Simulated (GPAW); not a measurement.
# Polarising Mo2N(OH)2 MXene monolayer with a field along the normal

The dipole of the cell at several fields, atoms fixed. What does the strongest field give, and what length does the slope stand for?

How it was computed: GPAW 26.7.0, plane waves (500 eV), PAW setups, PBE, 12×12 mesh, a dipole layer in the vacuum; geometry relaxed without an applied field with GPAW. The cell's area is 6.76 Å², and e/ε0 = 180.95 V Å.

What came out, but for one run:

| field (V/Å) | dipole (e Å) |
| --- | --- |
| −0.2 | −0.1027 |
| −0.1 | −0.0513 |
| −0.05 | −0.0257 |
| 0.05 | 0.0257 |
| 0.1 | 0.0513 |
| 0.2 | 0.1027 |
| 0.3 | ? |

To predict: What is the dipole at 0.3 V/Å?

A: A line through the 6 points has the slope α = 0.513 e Å per V/Å and the intercept p₀ = 0.0000 e Å (r.m.s. residual 3.1e−05). At 0.3 V/Å it gives p = 0.0000 + 0.513 × 0.3 = 0.1540 e Å; the run gives 0.1543 e Å, so the response stays linear to 0.2 % of the induced part. Dividing by ε0 and the area: α/(ε0 A) = 0.513 × 180.95 / 6.76 = 13.75 Å, against 7.75 Å between the outer nuclei.

Caveats: This is the electronic response alone; ions that move would add to it in polar layers. No run was spin-polarised, so magnetic states weren't tested.

Measured cost of this study's runs, whether or not they are used above (GPAW, PBE, Mo2H2NO2, 7 atoms, k-mesh 12×12), all on 1 thread of Arm Neoverse V2, shared host:

| run | cutoff | runs | wall time |
| --- | --- | --- | --- |
| relaxation | 600 eV | 1 | 19 min |
| whole script | 500 eV | 8 | 50 s to 4.4 min each |
